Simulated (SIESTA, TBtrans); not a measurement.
# Transport through 9 atomic layers of GaSb(001), Sb-terminated, between Mo(100) leads (relaxed at zero bias, lead layers held), part 3 of 3

Which level of theory is enough for the transmission of 9 atomic layers of GaSb(001), Sb-terminated, between Mo(100) leads (relaxed at zero bias, lead layers held)? The current runs along the third cell vector; the first and last atoms are layers of the leads.

SIESTA 5.4.2 and TBtrans 5.4.2; PBE, numerical atomic orbitals (DZP), PseudoDojo norm-conserving files converted to PSML; other levels are named step by step (the session's first sound run).

So far, conductance (G₀): step 5 (transmission at zero bias, case PBE, DZP, periodic) 0.205. Also open channels of the lead: step 5 3.32.

## (7) Transmission at zero bias, case basis SZP

This step: PBE, numerical atomic orbitals (SZP), PseudoDojo norm-conserving files converted to PSML; Hamiltonian of the periodic cell between leads' self-energies (TBtrans 5.4.2).

TBT.fdf reads:

```
TS.Voltage 0 eV
TBT.HS DEV.TSHS
%block TBT.k
  12 0 0 0.0
  0 12 0 0.0
  0 0 1 0.0
%endblock TBT.k
%block TBT.Contour.line
  from -1.02 eV to 1.02 eV
  delta 0.04 eV
  method mid-rule
%endblock TBT.Contour.line
TBT.T.Bulk true
TBT.DOS.Gf true
TBT.T.Eig 0
TBT.Elecs.Eta 0.0001 eV
%include DEV.fdf
```

Launch:

```bash
$ OMP_NUM_THREADS=1 mpirun -n 4 tbtrans TBT.fdf > szp.tbt0.out
```

The program printed:

```text
[set-up: chosen lines alone; mixer, timer, moment and ruler lines and repeats of a warning are left out throughout]
                           *  WELCOME TO TBtrans  *
reinit: Reading from file TBT.fdf
reinit: System Label: DEV
tbt: Number of transport k-points = 74
tbt: Electronic temperature (reference)             =  300.0000 K
tbt: No applied bias
tbt:           >> Electrodes <<
tbt: >> Left
tbt:   Chemical shift                               =    0.000000 eV
tbt:   Electronic temperature                       =  300.000000 K
[...]
Overlap          :  S(85,5207)|@R=2 = -0.528E-11
 Right principal cell is extending out with 128 elements:
    Atom 1 connects with atom 7
    Orbital 7 connects with orbital 85
    Hamiltonian value: |H(7,7885)|@R=-2 =  0.431E-06 eV
    Overlap          :  S(7,7885)|@R=-2 = -0.528E-11
Region (19): [A]-device
  [ 9 -- 27 ]
  [ 1 -- 8 ]
  [ 9 -- 14 ]
  [ 28 -- 35 ]
  [ 21 -- 27 ]
Region (4): [TRI] device region
tbt: [memory] sum of electrode and sparse: 11.284 MB
tbt: Estimated file size of DEV.TBT.nc: 6.732 MB
[...]
Currents (ensure entire Fermi function window):
Left -> Right, V [V] / I [A]:  0.00000     V /  0.00000     A
Left -> Right, V [V] / P [W]:  0.00000     V /  0.00000     W
```

It took 2.1 min on 4 MPI ranks of Arm Neoverse V1, shared host; peak memory 0.25 GiB.

Numbers from this step:

* transmission at the Fermi level: 0.2220
* conductance: 0.2068 G₀
* conductance per area: 8.02e13 S/m²

One spin. Transmission against energy, zero at the Fermi level:

energy (eV), transmission and a bar from the least value:
```
   -1.000      0.155 #########
   -0.960      0.140 ########
   -0.880      0.089 ###
   -0.840      0.066 #
   -0.800      0.051 
   -0.720      0.081 ###
   -0.680      0.079 ###
   -0.640      0.078 ##
   -0.560      0.073 ##
   -0.520      0.106 #####
   -0.440      0.109 #####
   -0.400      0.117 ######
   -0.360      0.167 ##########
   -0.280      0.202 ##############
   -0.240      0.199 #############
   -0.200      0.196 #############
   -0.120      0.212 ###############
   -0.080      0.229 ################
   -0.040      0.224 ################
    0.000      0.222 ###############
    0.040      0.187 ############
    0.080      0.148 #########
    0.120      0.122 ######
    0.200      0.175 ###########
    0.240      0.148 #########
    0.280      0.120 ######
    0.360      0.181 ############
    0.400      0.187 ############
    0.440      0.198 #############
    0.520      0.227 ################
    0.560      0.217 ###############
    0.640      0.209 ##############
    0.680      0.222 ###############
    0.720      0.221 ###############
    0.800      0.280 #####################
    0.840      0.369 #############################
    0.880      0.371 #############################
    0.960      0.373 #############################
    1.000      0.382 ##############################
```

The conductance is 0.207 G0, 0.84 % over that of the case PBE, DZP, periodic. Per area that is a resistance of 0.0125 Ω µm², or 11.7 fΩ m² once the contact resistance of the lead's 3.314 channels (thermal mean) is taken off.

## (8) Levels compared

This step: transmission of one junction over levels of basis, functional and code, with cost (SIESTA post-processed).

The levels are set side by side. They share one geometry, unless a row names other leads, so they differ by the settings that each row names.

Times from shared hosts. Ladder, by row:

```
             level  program  T at E_F, sum over listed spins  conductance (G0)  r.m.s. of T(E) from the first row  core-minutes, all zero-bias steps
PBE, DZP, periodic  TBtrans                            0.221            0.2051                                  0                              54.88
         basis SZP  TBtrans                            0.222            0.2068                            0.01254                              23.28
```

1e-10 stands for smaller values and for energies where a level's lead has no channel. Table of transmission by energy, zero at the Fermi level:

```
energy (eV)  PBE, DZP, periodic  basis SZP
     -1.000               0.172      0.155
     -0.960               0.145      0.140
     -0.880               0.121     0.0894
     -0.840              0.0885     0.0661
     -0.800              0.0613     0.0512
     -0.720              0.0956     0.0807
     -0.680              0.0856     0.0794
     -0.640              0.0738     0.0778
     -0.560              0.0864     0.0728
     -0.520              0.0972      0.106
     -0.440               0.123      0.109
     -0.400               0.119      0.117
     -0.360               0.169      0.167
     -0.280               0.196      0.202
     -0.240               0.201      0.199
     -0.200               0.198      0.196
     -0.160               0.227      0.217
     -0.120               0.222      0.212
     -0.080               0.223      0.229
     -0.040               0.224      0.224
      0.000               0.221      0.222
      0.040               0.183      0.187
      0.080               0.140      0.148
      0.120               0.128      0.122
      0.200               0.186      0.175
      0.240               0.153      0.148
      0.280               0.148      0.120
      0.360               0.195      0.181
      0.400               0.201      0.187
      0.440               0.210      0.198
      0.520               0.229      0.227
      0.560               0.218      0.217
      0.640               0.206      0.209
      0.680               0.238      0.222
      0.720               0.223      0.221
      0.800               0.290      0.280
      0.840               0.359      0.369
      0.880               0.379      0.371
      0.960               0.385      0.373
      1.000               0.385      0.382
```

## (9) What came out

```json
{"conductance, PBE, DZP, periodic": "0.205 G₀", "conductance, basis SZP": "0.207 G₀", "largest force component left on a free atom in the relaxation shown, at its settings": "0.0895 eV/Å"}
```

**Reading.** The conductance is 0.205 G0 by PBE, DZP, periodic and spans 0.205 (PBE, DZP, periodic) to 0.207 G0 (basis SZP) over the 2 levels of the ladder counted here; side tests aren't counted. So the choice hardly matters here. In the case PBE, DZP, periodic the junction passes 6.2 % of what the lead's channels allow. Among rungs that give a conductance the cost spans 23 to 55 core-minutes on shared hosts, where costs within about 30 % count as alike and the number of cycles enters too; among the ladder's rungs the cheapest within 10 % of the conductance by PBE, DZP, periodic is basis SZP, a match at the Fermi level that need not hold over the whole curve. In the case PBE, DZP, periodic T(E) doesn't run one way near the Fermi level; it lies from 0.14 to 0.22 within 0.08 eV. The transverse mesh and the energy step were not refined, so the conductance is not shown to be converged. The barrier is strained to the lead's lattice, with one termination and registry; semilocal functionals give it too small a gap. Of the session's 8 records, 1 is not shown: repeated electrode runs and relaxations, cycles of the same form as earlier ones, some side tests of settings, or summaries that rest on unsound runs.

[Logs are printed without paths, hosts, clocks, repeated set-up lines and the standing remarks that a program may print on its own settings, such as how far it seeks lower states.]

[Hosts, paths, dates, database ids (printed as entryN), source tags and the programs' standing remarks are cut or masked in the printed files.]

[The hand estimate by Mott's formula is printed only where it lies within 25 % of the full integral.]
